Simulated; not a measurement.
# Simulated STM of Rh(533), part 2 of 3

Wanted: filled- and empty-state images of Rh(533).

Plane-wave DFT, PBE, built-in PAW (the session's first sound run).

So far. Step 2 (Relaxation): The work function of the upper face is 4.87 eV.

**3. Band densities for the images**

This step: plane-wave DFT, PBE, built-in PAW; Tersoff-Hamann images.

In the Tersoff-Hamann model the current follows the density of the states between the Fermi level and the bias, at the tip's place. That density is a faint tail, so the mesh is dense, empty bands are added and converged tightly, and narrow windows give the spectrum.

input.yaml reads:

```yaml
crystal:
  lattice:
    - [2.68700577, -8.0e-10, 0.0]
    - [-1.3435028825, 8.8099375704, 0.0]
    - [0.0, 0.0, 22.7949456726]
  atoms:
    - { symbol: Rh, position: [0.11627907, 0.23255814, 0.3728896801] }
    - { symbol: Rh, position: [0.488372095, 0.97674419, 0.3983117441] }
    - { symbol: Rh, position: [0.860465115, 0.72093023, 0.4237338081] }
    - { symbol: Rh, position: [0.2330344523, 0.4669825149, 0.4458226611] }
    - { symbol: Rh, position: [0.6064003994, 0.2132995907, 0.4721138907] }
    - { symbol: Rh, position: [0.9768505068, 0.9535022308, 0.4982429002] }
    - { symbol: Rh, position: [0.3473546139, 0.6937864174, 0.523360246] }
    - { symbol: Rh, position: [0.7206613818, 0.4396814864, 0.5501340318] }
    - { symbol: Rh, position: [0.0926507242, 0.1846215465, 0.5724323205] }
    - { symbol: Rh, position: [0.4661106032, 0.9315365677, 0.5986674645] }
    - { symbol: Rh, position: [0.8398200783, 0.6791541573, 0.6213829433] }
kpoints:
  mp_grid: { grid: [22, 8, 1] }
hamiltonian:
  xc: pbe
scf:
  occupations: { method: fermi_dirac, width: 0.05 }
  convergence: { dr2_threshold: 1.0e-09 }
  n_extra_bands: 23
efield:
  axis: 3
  dipole_correction: true
  ramp_position: 0.97
  ramp_width: 0.06
output:
  band_densities:
    - { e_range: [-0.2, 0] }
    - { e_range: [-0.7, 0] }
    - { e_range: [-1.5, 0] }
    - { e_range: [0, 0.2] }
    - { e_range: [0, 0.7] }
    - { e_range: [0, 1.5] }
    - { e_range: [-2.0, -1.8] }
    - { e_range: [-1.8, -1.6] }
    - { e_range: [-1.6, -1.4] }
    - { e_range: [-1.4, -1.2] }
    - { e_range: [-1.2, -1.0] }
    - { e_range: [-1.0, -0.8] }
    - { e_range: [-0.8, -0.6] }
    - { e_range: [-0.6, -0.4] }
    - { e_range: [-0.4, -0.2] }
    - { e_range: [0.2, 0.4] }
    - { e_range: [0.4, 0.6] }
    - { e_range: [0.6, 0.8] }
    - { e_range: [0.8, 1.0] }
    - { e_range: [1.0, 1.2] }
    - { e_range: [1.2, 1.4] }
    - { e_range: [1.4, 1.6] }
    - { e_range: [1.6, 1.8] }
    - { e_range: [1.8, 2.0] }
  band_residual_tolerance: 0.0001
  dos: { projected: true, e_range: [-5, 4] }
  write_potential: true
  write_density: true
  volumetric_format: npy
```

Run with:

```bash
> dft run input.yaml --threads 4 --pin off --max-ram 6144MiB --backend cpu --events-out ev --progress --plain --runs-dir out
```

Numbers of over 12 decimals in the logs are rounded to 6 here.

Log:

```text
[...]
Crystal: 11 atoms, lattice volume = 539.610 Å³
Basis set: ecut = 420 eV, 10621 PW (Γ)
Bands: 117, of which v1, the nominal top of the filled ones, is band 94 counted from 1 (93 counted from 0)
Symmetry: 1 space group operations
[...]
k-points: 90 of 176 (time reversal used)
[...]
SCF iter   1: F=—  HF=-70424.936385 eV  |F-HF|=—  |Δ(HF+E_count)|=         —  Δρ=6.21e-3  dr2=2.44e-1  ethr=1.77e-3  p=-0.003 e·Å  D=-1.10e-3 V/Å  ΔV_dip=0.03 eV  dr2_dipole=9.33e-5  V_vac-E_F(+/−)=4.73/4.71 eV  ⟨swp⟩=8.8  Hψ=49266  notcnv=0  defer=483
[...]
SCF iter  12: F=-70424.932705 eV  HF=-70424.932705 eV  |F-HF|=8.73e-11  |Δ(HF+E_count)|=  9.75e-10  Δρ=1.43e-7  dr2=1.57e-10  ethr=1.00e-12  p=-0.003 e·Å  D=-9.51e-4 V/Å  ΔV_dip=0.02 eV  dr2_dipole=7.56e-14  V_vac-E_F(+/−)=4.87/4.84 eV  ⟨swp⟩=21.2  Hψ=36740  notcnv=0
SCF 1 converged in 12 iterations: F = -70424.932705 eV  dr2 = 1.57e-10
[...]
NSCF: frozen V_eff on 27 k-points
efield: sawtooth ramp at fractional position 0.9700 (kept from the solve that this one continues, or follows in the run), width 0.0600; the density the first Hamiltonian is built on has a dipole p = -0.003 e·Å; the dipole correction subtracts the counter field D = -9.51e-4 V/Å, which shifts the + side's vacuum level by +0.02 eV against the − side's; the planar-averaged density in the ramp window peaks in size at 3.2e-6 e/Å³
WARN: The output density's exchange-correlation potential varies sharply where the density is thin. Do not read a vacuum level from v_tot or v_xc, or from such a field of the output density. On a cell that repeats whose density bears no net charge and no dipole along the vacuum's axis use v_es (v_loc + v_h of the components); under efield.dipole_correction with no amplitude use v_es + v_field, which holds any externa [...]
SCF converged after 12 iterations
Free energy (F): -70424.932705 eV
[...]
Internal energy: -70424.756097 eV  (E = F + TS)
E sigma→0 (E₀):  -70424.844401 eV
Entropy (-TS):   -0.176608 eV (-16.055 meV/atom)
Fermi energy:    2.783094 eV
Dipole field:    D = -0.000951 V/Å  (p = -0.002837 e·Å, saw-weighted, corrected)
Work function:   Φ+ = 4.8662 eV   Φ− = 4.8445 eV
[...]
--- Band table (eV; the first three rows and the last of 90) ---
  k-point 0: bands = [... 90 lower, 2.1987, 2.3637, 2.4040, 2.4503, 2.7247, 2.7722, 2.8444, 2.8818, ... 19 higher]
  k-point 1: bands = [... 90 lower, 2.1945, 2.3074, 2.4238, 2.6319, 2.6867, 2.7512, 2.7812, 2.9656, ... 19 higher]
  k-point 2: bands = [... 90 lower, 2.2981, 2.4520, 2.4875, 2.5004, 2.7161, 2.7220, 2.9048, 3.0196, ... 19 higher]
  k-point 89: bands = [... 90 lower, 3.0931, 3.1034, 3.1442, 3.3166, 3.4629, 3.4970, 3.5893, 3.7189, ... 19 higher]
--- Band densities, each state counted as filled ---
  window                                       electrons  max residual (eV)  cut levels
  e_range: [-0.2, 0]                            4.306818             4.9e-6           0
  e_range: [-0.7, 0]                           12.545455             4.9e-6           0
  e_range: [-1.5, 0]                           28.090909             4.9e-6           0
  e_range: [0, 0.2]                             4.431818             1.5e-5           0
  e_range: [0, 0.7]                            14.272727             4.9e-5           0
  e_range: [0, 1.5]                            19.011364             4.9e-5           0
  e_range: [-2, -1.8]                           3.068182             2.6e-6           0
  e_range: [-1.8, -1.6]                         3.193182             2.4e-6           0
  e_range: [-1.6, -1.4]                         3.693182             2.5e-6           0
  e_range: [-1.4, -1.2]                         4.011364             2.5e-6           0
  e_range: [-1.2, -1]                           4.306818             2.6e-6           0
  e_range: [-1, -0.8]                           3.772727             2.6e-6           0
  e_range: [-0.8, -0.6]                         3.363636             2.6e-6           0
  e_range: [-0.6, -0.4]                         3.488636             2.5e-6           0
  e_range: [-0.4, -0.2]                         3.181818             2.5e-6           0
  e_range: [0.2, 0.4]                           4.954545             1.8e-5           0
  e_range: [0.4, 0.6]                           3.318182             4.9e-5           0
  e_range: [0.6, 0.8]                           3.068182             4.8e-5           0
  e_range: [0.8, 1]                             1.556818             4.4e-5           0
  e_range: [1, 1.2]                             0.681818             1.9e-5           0
  e_range: [1.2, 1.4]                           0.659091             1.7e-5           0
  e_range: [1.4, 1.6]                           0.556818             2.7e-5           0
  e_range: [1.6, 1.8]                           0.579545             3.3e-5           0
  e_range: [1.8, 2]                             0.772727             3.2e-5           0
```

Elapsed: 6.3 min, on 4 threads of Arm Neoverse V2, shared host; peak memory 5.4 GiB.

This step gave:

| Item | Value |
| --- | --- |
| energy at zero smearing | -70424.8444 eV |
| work function, upper face | 4.866 eV |
| work function, lower face | 4.844 eV |
| dipole along the normal | -0.002837 e·Å |
| decay constant at -0.2 V | 1.201 Å⁻¹ |
| decay constant at -0.7 V | 1.211 Å⁻¹ |
| decay constant at -1.5 V | 1.246 Å⁻¹ |
| decay constant at +0.2 V | 1.186 Å⁻¹ |
| decay constant at +0.7 V | 1.159 Å⁻¹ |
| decay constant at +1.5 V | 1.078 Å⁻¹ |
| step between the vacuum levels | 0.02168 eV |

Tip height over the top atom over a1 and a2. Constant current at the density 1.899e-04 e/Å^3, sample bias +0.7 V.

Ten even steps from '_' (1.99 Å) to '@' (3.43 Å), each cell a mean:
```
++++++++++******************++++++++
************************************
####################################
%%%%%%%%%%%%%%%%%%%%%%%%%%%%%%%%%%%%
@@@@@@@@%%%%%%%%%%%%%%@@@@@@@@@@@@@@
@@@@@@@@@@@@@@@@@@@@@@@@@@@@@@@@@@@@
@@@@@@@@@@@@@@@@@@@@@@@@@@@@@@@@@@@@
@@@@@@@@@@@@@@@@@@@@@@@@@@@@@@@@@@@@
@@@@@@@@%%%%%%%%@@@@@@@@@@@@@@@@@@@@
%%%%%%%%%%%%%%%%%%%%%%%%%%%%%%%%%%%%
##****************##################
==================++++++++++++++++++
::::::::::::::::::::------------::::
____________________............____
____________________________________
____________________________________
..............__________________....
....................................
::::::::::::::::::::::::::::::::::::
------------------------------------
====================================
======++++++++++++++++++++++++++====
```
Columns: a1 from 0 to 0.944; rows upwards: a2 from 0 to 0.967.

Tip height over the top atom over a1 and a2. Constant current at the density 5.944e-06 e/Å^3, sample bias +0.7 V.

Ten even steps from '0' (3.74 Å) to '9' (4.83 Å), each cell a mean:
```
666666666666666666
766666666666666677
777777777777777777
888888888888888888
999999999999999999
999999999999999999
999999999999999999
999999999999999999
999999999999999999
888888888888888888
777777777777777777
555555555555555555
444444444444444444
222222222222222222
000000000000000000
000000000000000000
000000000000000000
000000000000000000
111111111111111111
222222222222222222
333333333333333333
444444444444444444
```
Columns: a1 from 0 to 0.944; rows upwards: a2 from 0 to 0.967.

Tip height over the top atom over a1 and a2. Constant current at the density 4.049e-04 e/Å^3, sample bias +1.5 V.

Ten even steps from '0' (2.14 Å) to '9' (3.42 Å), each cell a mean:
```
555555555555555555
666666666666666666
777777777777777777
888888888888888888
999999999999999999
999999999999999999
999999999999999999
999999999999999999
998888888899999999
887777777888888888
666666666666666666
444444444444444444
222222222222222222
000000000000000000
000000000000000000
000000000000000000
000000000000000000
111111111111111111
111111111111111111
222222222222222222
333333333333333333
444444444444444444
```
Columns: a1 from 0 to 0.944; rows upwards: a2 from 0 to 0.967.

Tip height over the top atom over a1 and a2. Constant current at the density 5.199e-05 e/Å^3, sample bias -0.2 V.

Ten even steps from '0' (1.94 Å) to '9' (3.37 Å), each cell a mean:
```
666777777777777666
777777777777777777
888888888888888888
888888888888888888
999999999999999999
999999999999999999
999999999999999999
999999999999999999
999999999999999999
888888888888888888
777777777777777777
555555555555555555
333333333333333333
110001111111111111
000000000000000000
000000000000000000
111111111111111111
222222222222222222
333333333333333333
444444444444444444
555555555555555555
666666666666666666
```
Columns: a1 from 0 to 0.944; rows upwards: a2 from 0 to 0.967.

Density over a1 and a2. Constant height 4.5 Å over the top atom, sample bias -1.5 V.

Ten even steps from '0' (0.14 × 1e-5 e/Å³) to '9' (1.12 × 1e-5 e/Å³), each cell a mean:
```
333333333333333333
555555555555555555
666666666666666666
777777777777777777
999999999999999999
999999999999999999
999999999999999999
999999999999999999
888888888888888888
666666666666666666
444444444444444444
222222222222222222
111111111111111111
000000000000000000
000000000000000000
000000000000000000
000000000000000000
000000000000000000
000000000000000000
111111111111111111
111111111111111111
222222222222222222
```
Columns: a1 from 0 to 0.944; rows upwards: a2 from 0 to 0.967.

The local density of states 4 A over the top atom by energy, zero at the Fermi level; values in e/(Å³ eV):

| energy (eV) | mean over the cell | over Rh (atom 11) |
| --- | --- | --- |
| -1.90 | 3.2e-6 | 7.1e-6 |
| -1.70 | 4.3e-6 | 7.4e-6 |
| -1.50 | 6.1e-6 | 8.9e-6 |
| -1.30 | 7.2e-6 | 1.2e-5 |
| -1.10 | 8.8e-6 | 2.0e-5 |
| -0.90 | 7.8e-6 | 1.6e-5 |
| -0.70 | 8.6e-6 | 1.7e-5 |
| -0.50 | 1.5e-5 | 3.3e-5 |
| -0.30 | 2.2e-5 | 4.7e-5 |
| -0.10 | 2.4e-5 | 5.3e-5 |
| 0.10 | 2.9e-5 | 6.9e-5 |
| 0.30 | 3.5e-5 | 8.7e-5 |
| 0.50 | 2.2e-5 | 5.7e-5 |
| 0.70 | 2.3e-5 | 4.8e-5 |
| 0.90 | 2.9e-5 | 5.5e-5 |
| 1.10 | 2.5e-5 | 5.0e-5 |
| 1.30 | 4.9e-5 | 1.0e-4 |
| 1.50 | 5.6e-5 | 1.2e-4 |
| 1.70 | 1.1e-4 | 2.2e-4 |
| 1.90 | 9.5e-5 | 2.0e-4 |

States from 0 to 0.7 eV. The planar mean of the window's density by height over the top atom:

| height over the top atom (Å) | planar mean of the window's density (e/Å³) |
| --- | --- |
| 1.50 | 0.00525 |
| 1.75 | 0.00309 |
| 2.00 | 0.00178 |
| 2.25 | 0.00102 |
| 2.50 | 5.9e-4 |
| 2.75 | 3.3e-4 |
| 3.00 | 1.9e-4 |
| 3.25 | 1.1e-4 |
| 3.50 | 6.1e-5 |
| 3.75 | 3.4e-5 |
| 4.00 | 1.9e-5 |
| 4.25 | 1.1e-5 |
| 4.50 | 5.9e-6 |
| 4.75 | 3.3e-6 |
| 5.00 | 1.8e-6 |
| 5.25 | 1.0e-6 |
| 5.50 | 5.8e-7 |
| 5.75 | 3.2e-7 |
| 6.00 | 1.8e-7 |
| 6.25 | 1.0e-7 |
| 6.50 | 5.7e-8 |
| 6.75 | 3.3e-8 |
| 7.00 | 1.9e-8 |

Projected DOS per atom over height of the atomic layer and energy from the Fermi level. Layers: Rh Rh Rh Rh Rh Rh Rh Rh Rh Rh Rh from below.

Ten even steps from '0' (0.16 states/eV) to '9' (2.50 states/eV), each cell a mean:
```
00000000000
00000000000
00000000000
00000000000
00000000000
00000000000
00000000000
22232123222
65657775656
89787778798
76465556457
85564446557
98855455889
96753335769
75653225657
88986658988
67876567866
66665756666
45553435565
34353334343
34357365343
24459895543
```
Columns: height of the atomic layer (Å) from 8.5 to 14.2 (not evenly spaced); rows upwards: energy from the Fermi level (eV) from -4.97 to 3.92.

Band density in the ca plane at fractional y = 0.213, with atoms of Rh within 0.2 Å of it.

Ten steps, logarithmic in the rise over the least value, from '0' (0.00 Å⁻³) to '9' (0.25 Å⁻³), each cell a mean:
```
00000000001246776423676423567642100000000000
00000000001234554225898631344432100000000000
00000000001223322136899731122221100000000000
00000000001223332136899731222221100000000000
00000000001234565225788522455432100000000000
00000000001357887522565324677643100000000000
00000000001358999731232125888753100000000000
00000000001358999731233125788753100000000000
```
Columns run along c (16.0 Å, from fractional 0.14 to 0.84 of the cell), rows up along a (2.7 Å). Atoms in or near the plane, at fractional coordinates: Rh at (0.37, 0.12), Rh at (0.47, 0.61).

Band density in the ca plane at fractional y = 0.213, with atoms of Rh within 0.2 Å of it.

Values in Å⁻³, 5 rows by 16 columns, each cell a mean:
```
0.00 0.00 0.00 0.00 0.05 0.21 0.05 0.14 0.09 0.06 0.15 0.02 0.00 0.00 0.00 0.00
0.00 0.00 0.00 0.00 0.02 0.03 0.02 0.37 0.22 0.01 0.02 0.01 0.00 0.00 0.00 0.00
0.00 0.00 0.00 0.00 0.03 0.07 0.02 0.28 0.17 0.02 0.05 0.01 0.00 0.00 0.00 0.00
0.00 0.00 0.00 0.00 0.08 0.38 0.09 0.06 0.04 0.11 0.26 0.02 0.00 0.00 0.00 0.00
0.00 0.00 0.00 0.00 0.11 0.63 0.17 0.02 0.01 0.18 0.33 0.03 0.00 0.00 0.00 0.00
```
Columns run along c (16.0 Å, from fractional 0.14 to 0.84 of the cell), rows up along a (2.7 Å). Atoms in or near the plane, at fractional coordinates: Rh at (0.37, 0.12), Rh at (0.47, 0.61).

Band density in the ca plane at fractional y = 0.213, with atoms of Rh within 0.2 Å of it.

Ten steps, logarithmic in the rise over the least value, from '0' (0.0 Å⁻³) to '9' (1.6 Å⁻³), each cell a mean:
```
00000000001246887533565324677642100000000000
00000000001234554334687532445432100000000000
00000000001123332236898642233321100000000000
00000000001233433236798632233321100000000000
00000000001235665434686433456532100000000000
00000000001247888632454324778753100000000000
00000000001257999741232125889753100000000000
00000000001257999742233225889753100000000000
```
Columns run along c (16.0 Å, from fractional 0.14 to 0.84 of the cell), rows up along a (2.7 Å). Atoms in or near the plane, at fractional coordinates: Rh at (0.37, 0.12), Rh at (0.47, 0.61).

By hand: a state at energy E under a flat barrier decays with κ = 0.512 √(barrier in eV) Å⁻¹. For the window at +0.2 V the mean barrier is 4.87 − (+0.10) = 4.77 eV, so κ = 1.12 Å⁻¹ for states at the zone centre; the fit gives 1.19 Å⁻¹. It is larger, as for states with momentum along the surface, which decay faster.

Over the biases and setpoints the corrugation runs from 0.89 to 1.6 Å.

**4. Varying the input**

A run with a changed input: it repeats the earlier run that gave the images with kpoints.mp_grid.grid from [22, 8, 1] to [6, 2, 1]; its output block differs too.

input.yaml, the sections that differ from step 3:

```yaml
kpoints:
  mp_grid: { grid: [6, 2, 1] }
output:
  band_densities: [{ e_range: [-0.7, 0] }, { e_range: [0, 0.7] }]
  write_potential: true
  write_density: true
  volumetric_format: npy
# crystal, hamiltonian, scf, efield: as in step 3
```

Log:

```text
[...]
Crystal: 11 atoms, lattice volume = 539.610 Å³
Basis set: ecut = 420 eV, 10621 PW (Γ)
Bands: 117, of which v1, the nominal top of the filled ones, is band 94 counted from 1 (93 counted from 0)
Symmetry: 1 space group operations
[...]
k-points: 8 of 12 (time reversal used)
[...]
SCF iter   1: F=—  HF=-70424.881505 eV  |F-HF|=—  |Δ(HF+E_count)|=         —  Δρ=7.83e-3  dr2=5.12e-1  ethr=1.77e-3  p=-0.003 e·Å  D=-1.10e-3 V/Å  ΔV_dip=0.03 eV  dr2_dipole=2.79e-6  V_vac-E_F(+/−)=4.76/4.74 eV  ⟨swp⟩=8.5  Hψ=4301  notcnv=0  defer=43
[...]
SCF iter  12: F=-70424.867294 eV  HF=-70424.867294 eV  |F-HF|=5.82e-11  |Δ(HF+E_count)|=   3.89e-9  Δρ=1.78e-7  dr2=3.49e-10  ethr=1.00e-12  p=-0.003 e·Å  D=-8.43e-4 V/Å  ΔV_dip=0.02 eV  dr2_dipole=5.01e-13  V_vac-E_F(+/−)=4.95/4.93 eV  ⟨swp⟩=15.2  Hψ=3188  notcnv=0
SCF 1 converged in 12 iterations: F = -70424.867294 eV  dr2 = 3.49e-10
[...]
SCF converged after 12 iterations
Free energy (F): -70424.867294 eV
[...]
Internal energy: -70424.692681 eV  (E = F + TS)
E sigma→0 (E₀):  -70424.779988 eV
Entropy (-TS):   -0.174613 eV (-15.874 meV/atom)
Fermi energy:    2.717387 eV
Dipole field:    D = -0.000843 V/Å  (p = -0.002513 e·Å, saw-weighted, corrected)
Work function:   Φ+ = 4.9496 eV   Φ− = 4.9304 eV
[...]
--- Band table (eV; the first three rows and the last of 8) ---
  k-point 0: bands = [... 90 lower, 2.1689, 2.3269, 2.3797, 2.4007, 2.6945, 2.7281, 2.8053, 2.8259, ... 19 higher]
  k-point 1: bands = [... 90 lower, 2.3243, 2.4506, 2.4695, 2.6930, 2.7599, 2.8755, 2.9490, 3.0949, ... 19 higher]
  k-point 2: bands = [... 90 lower, 2.0771, 2.2769, 2.3437, 2.4185, 2.4966, 2.6347, 2.8196, 2.9253, ... 19 higher]
  k-point 7: bands = [... 90 lower, 3.0727, 3.0863, 3.1276, 3.2734, 3.4187, 3.4666, 3.5543, 3.6770, ... 19 higher]
--- Band densities, each state counted as filled ---
  window                                       electrons  max residual (eV)  cut levels
  e_range: [-0.7, 0]                           13.166667             3.7e-6           0
  e_range: [0, 0.7]                            14.000000             1.9e-4           0
```

Wall time 18 s (4 threads); peak memory 1.5 GiB.

| quantity | this run | earlier run | difference |
| --- | --- | --- | --- |
| work function, upper face (eV) | 4.950 | 4.866 | 0.083 |
| dipole along the normal (e·Å) | -0.002513 | -0.002837 | 3.2e-4 |
| decay constant at -0.7 V (Å⁻¹) | 1.191 | 1.211 | -0.020 |
| corrugation at -0.7 V, setpoint from 3 Å (Å) | 1.465 | 1.287 | 0.18 |
| decay constant at +0.7 V (Å⁻¹) | 1.230 | 1.159 | 0.071 |
| corrugation at +0.7 V, setpoint from 3 Å (Å) | 1.647 | 1.453 | 0.19 |

What moves beyond 0.01 in its unit (for the dipole 0.5 % and 5e-5 e·Å, for corrugations under 0.1 Å a tenth of their size): corrugation at +0.7 V, setpoint from 3 Å (+0.194 Å), corrugation at -0.7 V, setpoint from 3 Å (+0.179 Å), work function, upper face (+0.0835 eV), decay constant at +0.7 V (+0.0709 Å⁻¹) and dipole along the normal (+0.000324 e·Å), among others.

The change shows in the results, which are not taken further.

(Continued in part 3 of 3.)

[Logs are printed without paths, hosts, clocks, repeated set-up lines and the standing remarks that a program may print on its own settings, such as how far it seeks lower states.]

[Hosts, paths, dates, database ids (printed as entryN), source tags and the programs' standing remarks are cut or masked in the printed files.]
